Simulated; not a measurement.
# λ, α²F and ρ(T) of HfSc in the Bh ordering, part 3 of 4

Each step names its level of theory.

So far, coupling constant λ: step 5 (electron–phonon run: q 2×2×1, k 6×6×3, scattering 12×12×8) 0.723; step 6 (k-mesh 9×9×4, q mesh 3×3×2, other occupations) 0.631. Also resistivity at 300 K (μΩ cm): step 5 64.7; step 6 61.6. The relaxed cell has a = 3.198, c = 5.024 Å (conventional setting).

The structure was built from a prototype and need not be the compound's stable phase.

## (7) Resistivity: spin–orbit coupling, phonons by Fourier interpolation alone

Spin–orbit coupling splits bands near the Fermi level of heavy elements; the run uses the base functional.

This step: DFT PBEsol, spin-orbit coupling, plane waves, PAW.

File input.yaml:

```yaml
crystal:
  lattice:
    - [3.1978386038, -2.8616e-06, 0.0]
    - [-1.5989168237, 2.7694108989, 0.0]
    - [0.0, 0.0, 5.0237091282]
  atoms:
    - { symbol: Hf, position: [0.3333333333, 0.6666666667, 0.25] }
    - { symbol: Sc, position: [0.6666666667, 0.3333333333, 0.75] }
kpoints:
  mp_grid: { grid: [9, 9, 4] }
hamiltonian:
  xc: pbesol
  pseudopotentials: { kind: paw_fr }
scf:
  occupations: { method: methfessel_paxton, width: 0.2 }
output:
  eigenvalues: true
magnetization:
  noncollinear: true
  spin_orbit: true
phonons:
  method: dfpt
  qmesh: [3, 3, 2]
  temperatures: { t_max: 1000, t_step: 50 }
  qpath:
    path:
      - [[0.0, 0.0, 0.0], [0.5, 0.0, 0.0], [0.33333333, 0.33333333, 0.0], [0.0, 0.0, 0.0], [0.0, 0.0, 0.5], [0.5, 0.0, 0.5], [0.33333333, 0.33333333, 0.5], [0.0, 0.0, 0.5]]
      - [[0.5, 0.0, 0.5], [0.5, 0.0, 0.0]]
      - [[0.33333333, 0.33333333, 0.5], [0.33333333, 0.33333333, 0.0]]
    npoints: 10
  electrical_resistivity:
    mesh: [12, 12, 8]
    temperatures: [20.0, 50.0, 77.0, 100.0, 150.0, 200.0, 300.0, 400.0, 600.0, 800.0]
  electron_occupations: "off"
```

The run is started by

```
dft run input.yaml --threads 4 --pin off --max-ram 8192MiB --backend cpu --events-out ev --progress --plain --runs-dir out
```

Numbers of over 12 decimals in the logs are rounded to 6 here.

Output:

```text
Engine: dft, aarch64-unknown-linux-gnu
Pseudopotentials: kind: paw_fr
Pseudopotential: Hf, paw_fr, valence charge 26, recommended cutoff 420 eV (normal), Hf.paw#standard-fr
Pseudopotential: Sc, paw_fr, valence charge 11, recommended cutoff 420 eV (normal), Sc.paw#standard-fr
Functional definition: PBEsol
  exchange = pbesol_x
  correlation = pbesol_c
non-collinear run that drives no moment, with spin-orbit: no starting moment large enough to seed its density (crystal.atoms[].spin), no starting occupations that ask for one, no magnetisation constraint and no magnetic field, so the semilocal B_xc is pinned to zero
Crystal: 2 atoms, lattice volume = 44.491 Å³
Basis set: ecut = 420 eV, 881 PW (Γ), exchange–correlation on 48×48×72 points (8 copies of the dense FFT grid, shifted against one another)
Bands: 46, of which v1, the nominal top of the filled ones, is band 37 counted from 1 (36 counted from 0)
Symmetry: 12 space group operations + 12 with time reversal
k-points: 36 of 324 (time reversal used)
Projection manifold: j_resolved (fully-relativistic pseudo-atomic orbitals)
Non-local potential: Hf, projectors of the file, l = 0: 3, l = 1: 4, l = 2: 4, l = 3: 6
Non-local potential: Sc, projectors of the file, l = 0: 3, l = 1: 4, l = 2: 6, l = 3: 2
PAW form: soft (Blöchl's): semilocal exchange-correlation on the pseudo side does not see the compensation charge
PAW frozen core: Hf, regenerated for the run's functional, and the local potential with it (the file was generated under x = pbe(κ = 0.804, μ = 0.219515), c = pbe(β = 0.066725))
PAW frozen core: Sc, regenerated for the run's functional, and the local potential with it (the file was generated under x = pbe(κ = 0.804, μ = 0.219515), c = pbe(β = 0.066725))
PAW one-centre angular grid: Hf, 590 points (default); XC on 64 Gauss nodes
PAW one-centre angular grid: Sc, 590 points (default); XC on 96 Gauss nodes
Initial density: superposition of atomic densities (chi_scale 0.1, normalization cell, long waves kept (reshape's long-wave potential 0.00 eV rms))
Initial wavefunctions: pseudopotential atomic-orbital guess
Functional: x = pbesol(κ = 0.804, μ = 0.123457), c = pbesol(β = 0.046)
SCF iter   1: F=—  HF=-17727.853996 eV  |F-HF|=—  |Δ(HF+E_count)|=         —  Δρ=3.13e-2  dr2=5.51e-1  dr2_m=0.00e0 (ungated)  ethr=3.10e-3  |M|=0.00e0 ∫|m|=0.00e0 μB  |m|>n=0.0e0 m-floor=0.0e0 τ_xc=0.0e0  β_m=0.30  ⟨swp⟩=4.8  Hψ=6587  notcnv=0
preconditioner: auto → Kerker (q_TF=auto, 2.646 Å⁻¹)  [metal: Δε(μ)=0.014 eV  Ē_g=15.771 eV  σ=0.200 eV  W_gap=0.06  n_scr=22 (ndim 8)  ℏωp=31.0 eV  f_vac=0.000  D(μ)=2.44/eV (n_scr^D=22)]
spin=Noncollinear: Kerker preconditioning applied to the charge; magnetization (m_x, m_y, m_z) channels mix plain (no charge-response kernel on spin).
[...]
SCF iter   4: F=—  HF=-17727.652897 eV  |F-HF|=—  |Δ(HF+E_count)|=   1.37e-2  S|Δr|=    0.00e0  Δρ=2.79e-3  dr2=4.55e-3  dr2_m=0.00e0 (ungated)  ethr=7.41e-5  |M|=0.00e0 ∫|m|=0.00e0 μB  |m|>n=0.0e0 m-floor=0.0e0 τ_xc=0.0e0  β_m=0.61  ⟨swp⟩=2.0  Hψ=2997  notcnv=0  defer=69
SCF iter   5: F=—  HF=-17727.653247 eV  |F-HF|=—  |Δ(HF+E_count)|=   3.50e-4  S|Δr|=    0.00e0  Δρ=1.39e-3  dr2=7.15e-4  dr2_m=0.00e0 (ungated)  ethr=1.23e-5  |M|=0.00e0 ∫|m|=0.00e0 μB  |m|>n=0.0e0 m-floor=0.0e0 τ_xc=0.0e0  β_m=0.81  ⟨swp⟩=2.0  Hψ=2240  notcnv=0  defer=69
SCF iter   6: F=—  HF=-17727.653314 eV  |F-HF|=—  |Δ(HF+E_count)|=   6.63e-5  S|Δr|=    0.00e0  Δρ=3.25e-4  dr2=4.21e-5  dr2_m=0.00e0 (ungated)  ethr=1.93e-6  |M|=0.00e0 ∫|m|=0.00e0 μB  |m|>n=0.0e0 m-floor=0.0e0 τ_xc=0.0e0  β_m=0.88  ⟨swp⟩=2.1  Hψ=2632  notcnv=0  defer=69
SCF iter   7: F=—  HF=-17727.653311 eV  |F-HF|=—  |Δ(HF+E_count)|=   2.55e-6  S|Δr|=    0.00e0  Δρ=8.62e-5  dr2=4.56e-6  dr2_m=0.00e0 (ungated)  ethr=1.14e-7  |M|=0.00e0 ∫|m|=0.00e0 μB  |m|>n=0.0e0 m-floor=0.0e0 τ_xc=0.0e0  β_m=0.94  ⟨swp⟩=1.8  Hψ=2345  notcnv=0  defer=69
SCF iter   8: F=—  HF=-17727.653313 eV  |F-HF|=—  |Δ(HF+E_count)|=   1.73e-6  S|Δr|=    0.00e0  Δρ=1.81e-5  dr2=3.04e-7  dr2_m=0.00e0 (ungated)  ethr=1.23e-8  |M|=0.00e0 ∫|m|=0.00e0 μB  |m|>n=0.0e0 m-floor=0.0e0 τ_xc=0.0e0  β_m=0.97  ⟨swp⟩=2.0  Hψ=2118  notcnv=0  defer=69
SCF iter   9: F=—  HF=-17727.653311 eV  |F-HF|=—  |Δ(HF+E_count)|=   1.25e-6  S|Δr|=    0.00e0  Δρ=3.46e-6  dr2=7.39e-9  dr2_m=0.00e0 (ungated)  ethr=8.23e-10  |M|=0.00e0 ∫|m|=0.00e0 μB  |m|>n=0.0e0 m-floor=0.0e0 τ_xc=0.0e0  β_m=0.99  ⟨swp⟩=2.0  Hψ=1887  notcnv=0  defer=72
SCF iter  10: F=—  HF=-17727.653311 eV  |F-HF|=—  |Δ(HF+E_count)|=  5.60e-10  S|Δr|=    0.00e0  Δρ=9.47e-7  dr2=4.60e-10  dr2_m=0.00e0 (ungated)  ethr=2.00e-11  |M|=0.00e0 ∫|m|=0.00e0 μB  |m|>n=0.0e0 m-floor=0.0e0 τ_xc=0.0e0  β_m=0.98  ⟨swp⟩=2.6  Hψ=2364  notcnv=0  defer=72
SCF iter  11: F=—  HF=-17727.653311 eV  |F-HF|=—  |Δ(HF+E_count)|=  3.93e-10  S|Δr|=    0.00e0  Δρ=2.06e-7  dr2=1.45e-11  dr2_m=0.00e0 (ungated)  ethr=1.24e-12  |M|=0.00e0 ∫|m|=0.00e0 μB  |m|>n=0.0e0 m-floor=0.0e0 τ_xc=0.0e0  β_m=0.99  ⟨swp⟩=2.1  Hψ=2904  notcnv=0  defer=72
SCF iter  12: F=-17727.653311 eV  HF=-17727.653311 eV  |F-HF|=3.64e-12  |Δ(HF+E_count)|=  3.64e-12  S|Δr|=    0.00e0  Δρ=5.12e-8  dr2=1.72e-12  dr2_m=0.00e0 (ungated)  ethr=1.00e-12  |M|=0.00e0 ∫|m|=0.00e0 μB  |m|>n=0.0e0 m-floor=0.0e0 τ_xc=0.0e0  ⟨swp⟩=9.7  Hψ=7485  notcnv=0
SCF 1 converged in 12 iterations: F = -17727.653311 eV  dr2 = 1.72e-12
[...]
phonons: the bands overlap, so this run is a metal and interpolates without the dipole-dipole term. If the crystal is really an insulator or semiconductor, its LO-TO splitting is missing
NSCF: frozen V_eff on 36 k-points
NSCF: frozen V_eff on 123 k-points
DFPT response loops at q = (0, 0, 0) (fractional): preconditioner auto → Kerker (q_TF=auto, 2.646 Å⁻¹) (partly filled bands, converged f_vac=0.000); β = 1.00, the filter's whole step (`scf.mixing.beta` (0.30) is not read by the response loops under this deck's `scf.mixing.preconditioner`; to damp them name `kerker` or `kerker_dos`, under which they read `scf.mixing.beta`, and type it under 1.00, their step now; both keys bind the ground state too); Broyden in place of MSR1
NSCF: frozen V_eff on 246 k-points
DFPT response loops at q = (0, 0, -0.5) (fractional): mixed as the last ones told, above
NSCF: frozen V_eff on 486 k-points
DFPT response loops at q = (0, 0.333333, 0) (fractional): mixed as the last ones told, above
```

The job ended after 5.7 min (4 threads of Arm Neoverse V2, shared host; peak memory 2.8 GiB).

The run was cut off at its time limit.

The run did not finish in the time allowed, so it gives no couplings or resistivity.

## (8) Resistivity: cutoff 700 eV

The cutoff alone departs from the run on q 2×2×1, k 6×6×3, scattering 12×12×8.

This step: DFT PBEsol, scalar-relativistic, plane waves, PAW.

input.yaml, as its differences from that of step 7:

```diff
@@ -9,6 +9,5 @@
 kpoints:
-  mp_grid: { grid: [9, 9, 4] }
+  mp_grid: { grid: [6, 6, 3] }
 hamiltonian:
   xc: pbesol
-  pseudopotentials: { kind: paw_fr }
 scf:
@@ -17,8 +16,7 @@
   eigenvalues: true
-magnetization:
-  noncollinear: true
-  spin_orbit: true
+basis:
+  ecutwfc: 700.0
 phonons:
   method: dfpt
-  qmesh: [3, 3, 2]
+  qmesh: [2, 2, 1]
   temperatures: { t_max: 1000, t_step: 50 }
```

A higher cutoff as a rule lowers the total energy; the question is whether the property still moves.

Output:

```text
[...]
Crystal: 2 atoms, lattice volume = 44.491 Å³
Basis set: ecut = 700 eV, 1833 PW (Γ), exchange–correlation on 60×60×96 points (8 copies of the dense FFT grid, shifted against one another)
Bands: 23, of which v1, the nominal top of the filled ones, is band 19 counted from 1 (18 counted from 0)
Symmetry: 12 space group operations
k-points: 14 of 108 (time reversal used)
[...]
SCF iter   1: F=—  HF=-17709.376443 eV  |F-HF|=—  |Δ(HF+E_count)|=         —  Δρ=4.12e-3  dr2=1.58e-2  ethr=1.77e-3  ⟨swp⟩=3.4  Hψ=1040  notcnv=0
[...]
SCF iter  11: F=-17709.374463 eV  HF=-17709.374463 eV  |F-HF|=7.28e-12  |Δ(HF+E_count)|=  7.28e-12  S|Δr|=    0.00e0  Δρ=4.62e-8  dr2=1.23e-12  ethr=1.00e-12  ⟨swp⟩=5.4  Hψ=1455  notcnv=0
SCF 1 converged in 11 iterations: F = -17709.374463 eV  dr2 = 1.23e-12
[...]
SCF iter   1: F=—  HF=-17709.376443 eV  |F-HF|=—  |Δ(HF+E_count)|=         —  Δρ=4.12e-3  dr2=1.58e-2  ethr=1.77e-3  ⟨swp⟩=3.4  Hψ=1040  notcnv=0
[...]
SCF iter  11: F=-17709.374463 eV  HF=-17709.374463 eV  |F-HF|=7.28e-12  |Δ(HF+E_count)|=  7.28e-12  S|Δr|=    0.00e0  Δρ=4.58e-8  dr2=1.23e-12  ethr=1.00e-12  ⟨swp⟩=3.0  Hψ=799  notcnv=0
SCF 2 converged in 11 iterations: F = -17709.374463 eV  dr2 = 1.23e-12
[...]
SCF converged after 11 iterations
[...]
Free energy (F): -17709.374463 eV
[...]
Internal energy: -17709.356013 eV  (E = F + TS)
E sigma→0 (E₀):  -17709.369851 eV
Entropy (-TS):   -0.018450 eV (-9.225 meV/atom)
Fermi energy:    14.962367 eV
[...]
--- Band table (eV; the first three rows and the last of 14) ---
  k-point 0: bands = [... 15 lower, 8.6441, 12.3995, 15.8736, 16.5479, 16.5479, 16.8875, 17.2429, 17.2429]
  k-point 1: bands = [... 15 lower, 9.3908, 11.7906, 15.3789, 16.3001, 16.3294, 16.3294, 16.7822, 16.7822]
  k-point 2: bands = [... 15 lower, 9.4009, 13.0124, 15.0990, 15.5267, 16.7279, 17.1515, 17.2042, 17.2067]
  k-point 13: bands = [... 15 lower, 13.9496, 14.0457, 14.0798, 14.1854, 15.1342, 15.6102, 17.3540, 18.3894]
[...]
ASR residual: 3.184e-5 → 0.000e0 eV/Å²; symmetrization residual: 2.208e-7 eV/Å²
  ASR residual per site (eV/Å²): 5.33e-6 3.18e-5
  Γ frequencies (cm⁻¹): 0.00 0.00 0.00 102.16 102.16 167.92
--- Phonons (arbitrary-q DFPT): 2 irreducible q on the 2×2×1 mesh ---
[...]
interpolated dispersion: 93 rows × 6 modes
[...]
--- Electrical resistivity: potentials and phonons of a 2×2×1 supercell ---
[...]
at the Fermi level of each mesh (of a tensor a third of its trace):
[...]
12×12×8                     1.5510              3.7251    0.7228    0.8248          13.382
          6×6×4                     1.2633              3.2755    0.6298    0.7270          13.468
  resistivity on the deck's mesh, µΩ·cm:
[...]
20.00     2.1173e-1              no     2.2291e-1     2.2291e-1     1.8938e-1       3.6160e-1         2.5643e-1
     50.00      4.7507e0              no      5.3173e0      5.3173e0      3.6177e0        5.7703e0          4.7860e0
     77.00      1.1465e1              no      1.2752e1      1.2752e1      8.8892e0        1.2785e1          1.1278e1
    100.00      1.7534e1              no      1.9403e1      1.9403e1      1.3796e1        1.8986e1          1.7152e1
    150.00      3.0269e1              no      3.3316e1      3.3316e1      2.4175e1        3.2106e1          2.9499e1
    200.00      4.2223e1              no      4.6349e1      4.6348e1      3.3971e1        4.4636e1          4.1107e1
    300.00      6.4669e1              no      7.0614e1      7.0614e1      5.2778e1        6.8538e1          6.2936e1
    400.00      8.6028e1              no      9.3256e1      9.3255e1      7.1574e1        9.1496e1          8.3730e1
    600.00      1.2694e2              no      1.3500e2      1.3500e2      1.1082e2        1.3576e2          1.2358e2
    800.00      1.6655e2              no      1.7345e2      1.7345e2      1.5274e2        1.7880e2          1.6211e2
[...]
vibrations of 4 cells: unjudged by the run; compare a larger repeat
[...]
```

Elapsed: 55 s, on 4 threads; peak memory 0.82 GiB; 3.4 min of CPU time.

Numbers from this step:

```yaml
zero_point_energy: 0.04664 eV/cell
highest_frequency_solved_or_plainly_interpolated: 223.3 cm⁻¹
debye_temperature_second_moment: 253 K
resistivity_at_300_k: 64.67 μΩ cm, mean of the axes
coupling_constant_lambda: 0.7228
density_of_states_at_the_fermi_level: 1.551 states/eV a spin and cell
log_mean_phonon_energy_omega_log: 13.38 meV
transport_coupling_constant_lambda_tr: 0.897, 0.897, 0.6802 (xx, yy, zz)
drude_plasma_energy: 3.703, 3.703, 3.77 eV (xx, yy, zz)
resistivity_times_mean_free_path: 11.91, 11.91, 9.839 × 10⁻¹⁶ Ω m² (xx, yy, zz)
second_moment_phonon_energy_omega: 16.09 meV, from the broadened α²F curve
coupling_lambda_by_branch: 0.15, 0.109, 0.144, 0.106, 0.106, 0.108 (branches by rank of frequency)
```

Some points of the scattering mesh along the symmetry lines, up to three branches each (those of largest λ), at most 39 rows; the frequencies are those of the scattering step, which can differ from the solved and plainly interpolated ones; single rows converge slowly. Mode couplings:

```
    q1      q2     q3  branch  ħω (meV)     λ_q  half width (meV)
0.3333       0      0       1      7.79   0.165            0.0489
0.3333       0      0       3      9.47   0.378             0.165
0.3333       0      0       6     24.74   0.148             0.442
0.3333  0.3333      0       2     11.96   0.254             0.177
0.3333  0.3333      0       4     20.04   0.185             0.362
0.3333  0.3333      0       6     26.11   0.178             0.592
     0       0  0.125       3      3.23   0.254            0.0129
     0       0  0.125       4     12.51   0.348             0.265
     0       0  0.125       5     12.51   0.348             0.265
0.0833       0    0.5       1      6.17  0.0249           0.00462
0.0833       0    0.5       3      9.52   0.168             0.074
0.0833       0    0.5       6      18.7   0.134             0.228
0.4167       0    0.5       1     10.64   0.267             0.148
0.4167       0    0.5       2     11.56   0.126            0.0821
0.4167       0    0.5       6     26.84   0.103             0.361
  0.25    0.25    0.5       1     11.17   0.111            0.0677
  0.25    0.25    0.5       3      11.7  0.0852            0.0569
  0.25    0.25    0.5       6     26.25  0.0819             0.275
   0.5       0  0.375       1     10.89   0.263             0.152
   0.5       0  0.375       2     11.35   0.142            0.0892
   0.5       0  0.375       6     27.63  0.0996             0.371
0.3333  0.3333    0.5       1     11.96    0.11            0.0763
0.3333  0.3333    0.5       2     11.96    0.11            0.0763
0.3333  0.3333    0.5       5     26.01    0.11             0.361
0.3333  0.3333      0       2     11.96   0.254             0.177
0.3333  0.3333      0       4     20.04   0.185             0.362
0.3333  0.3333      0       6     26.11   0.178             0.592
```

By its own test the run is not converged in the mesh. λ = 0.723 and 64.7 μΩ cm at 300 K, against 0.723 and 64.7 in the run with q 2×2×1, k 6×6×3, scattering 12×12×8 (-0.0 % and -0.0 %). By the run's own test λ moves by 13 % between its two finest scattering meshes.

## (9) Electron–phonon run: q 3×3×2, k 9×9×6, scattering 18×18×8

The next rung changes the k mesh of the density and its response; the scattering mesh, which samples the Fermi surface.

input.yaml, the sections that differ from step 8:

```yaml
kpoints:
  mp_grid: { grid: [9, 9, 6] }
phonons:
  method: dfpt
  qmesh: [3, 3, 2]
  temperatures: { t_max: 1000, t_step: 50 }
  qpath:
    path:
      - [[0.0, 0.0, 0.0], [0.5, 0.0, 0.0], [0.33333333, 0.33333333, 0.0], [0.0, 0.0, 0.0], [0.0, 0.0, 0.5], [0.5, 0.0, 0.5], [0.33333333, 0.33333333, 0.5], [0.0, 0.0, 0.5]]
      - [[0.5, 0.0, 0.5], [0.5, 0.0, 0.0]]
      - [[0.33333333, 0.33333333, 0.5], [0.33333333, 0.33333333, 0.0]]
    npoints: 10
  electrical_resistivity:
    mesh: [18, 18, 8]
    temperatures: [20.0, 50.0, 77.0, 100.0, 150.0, 200.0, 300.0, 400.0, 600.0, 800.0]
# crystal, hamiltonian, scf, output: as in step 8
# basis: removed
```

Output:

```text
[...]
Crystal: 2 atoms, lattice volume = 44.491 Å³
Basis set: ecut = 420 eV, 881 PW (Γ), exchange–correlation on 48×48×72 points (8 copies of the dense FFT grid, shifted against one another)
Bands: 23, of which v1, the nominal top of the filled ones, is band 19 counted from 1 (18 counted from 0)
Symmetry: 12 space group operations
k-points: 48 of 486 (time reversal used)
[...]
400.00      8.1401e1              no      9.0494e1      9.0494e1      6.3216e1        8.8598e1          7.6423e1
    600.00      1.1985e2              no      1.3105e2      1.3105e2      9.7440e1        1.3149e2          1.1238e2
    800.00      1.5656e2              no      1.6804e2      1.6804e2      1.3360e2        1.7261e2          1.4656e2
[...]
vibrations of 18 cells: unjudged by the run; compare a larger repeat
[...]
[key lines of the parts left out:]
SCF converged after 11 iterations
Free energy (F): -17709.373112 eV
Fermi energy:    14.967152 eV
```

Wall time 5.3 min (4 threads); peak memory 2.3 GiB.

This step gave:

```
zero point energy                                 : 0.05133 eV/cell
highest frequency, solved or plainly interpolated : 233.1 cm⁻¹
Debye temperature (second moment)                 : 276 K
resistivity at 300 K                              : 61.08 μΩ cm, mean of the axes
coupling constant λ                               : 0.6374
density of states at the Fermi level              : 1.604 states/eV a spin and cell
log mean phonon energy ħω_log                     : 14.12 meV
transport coupling constant λ_tr                  : 0.8914, 0.8914, 0.5919 (xx, yy, zz)
Drude plasma energy                               : 3.705, 3.705, 3.736 eV (xx, yy, zz)
resistivity times mean free path                  : 11.53, 11.53, 10.04 × 10⁻¹⁶ Ω m² (xx, yy, zz)
second-moment phonon energy ħω₂                   : 17 meV, from the broadened α²F curve
coupling λ by branch                              : 0.194, 0.08, 0.0838, 0.104, 0.0847, 0.091 (branches by rank of frequency)
```

Solved on the 3×3×2 mesh alone; all other wavevectors are interpolated. The phonon branches at the labelled points (cm⁻¹):

```
    point  branch 1  branch 2  branch 3  branch 4  branch 5  branch 6
        Γ         0         0         0       118       118       173
  halfway        62        67        91       157       176       186
        M        83        88       112       175       180       233
  halfway        86        96       114       170       182       227
        K        84       105       117       163       187       221
  halfway        71        80        94       163       175       197
        Γ         0         0         0       118       118       173
  halfway        41        41        74       117       117       185
        A        59        59       102       116       116       199
  halfway        89        90        96       150       187       204
        L       100       101       104       173       214       232
  halfway        74        97       118       181       218       231
        H        55        94       122       188       221       232
  halfway        83        94       102       160       197       207
        A        59        59       102       116       116       199
jump to L       100       101       104       173       214       232
  halfway        92        93       108       177       196       232
        M        83        88       112       175       180       233
jump to H        55        94       122       188       221       232
  halfway        64       100       120       187       196       226
        K        84       105       117       163       187       221
```

The phonon branches as a text plot (rows in cm⁻¹):

```
    228 |      *****                     *********       ******
    219 |     *     *****               * ********           * **
    209 |                             ****        **     *    *
    199 |    *           *        **** *           ****** *
    189 |           ***         **    *       ***            ****
    180 |   ********   *****   *            **   *  *     ***  *
    170 |******   **   **   ***          ***      *      *      *
    160 |           ***  * *           **          * *
    151 |  **             *          **             *
    141 |  *               **                        **
    131 | *                 *       **                *
    121 |*          ***      ***** **        *****     *     ****
    112 |      *****   **         *        **     *     * ***
    102 |    **    *****          ***   *****      *  ****    ***
     92 |       ***     **       *   ***   * *********   *****
     83 |   * *************                 *     ****     **   *
     73 |    *           ***    *    *               **        *
     63 |  *              *       ***        **  *     **     *
     53 |   *              **    *             **            *
     44 | **               *    *
     34 | *                 *  *
     24 |**                  *
     15 |*                   * *
      5 |                     *
         Γ      M    K        Γ   A       L    H       A|L M|H  K
```

By its own test the run is not converged in the mesh. λ = 0.637 and 61.1 μΩ cm at 300 K, against 0.631 and 61.6 in the run with q 3×3×2, k 9×9×4, scattering 12×12×8 (+1.1 % and -0.8 %). By the run's own test λ moves by 11 % between its two finest scattering meshes.

(Part 3 of 4 ends here.)

[Logs are printed without paths, hosts, clocks, repeated set-up lines and the standing remarks that a program may print on its own settings, such as how far it seeks lower states.]

[Hosts, paths, dates, database ids (printed as entryN), source tags and the programs' standing remarks are cut or masked in the printed files.]
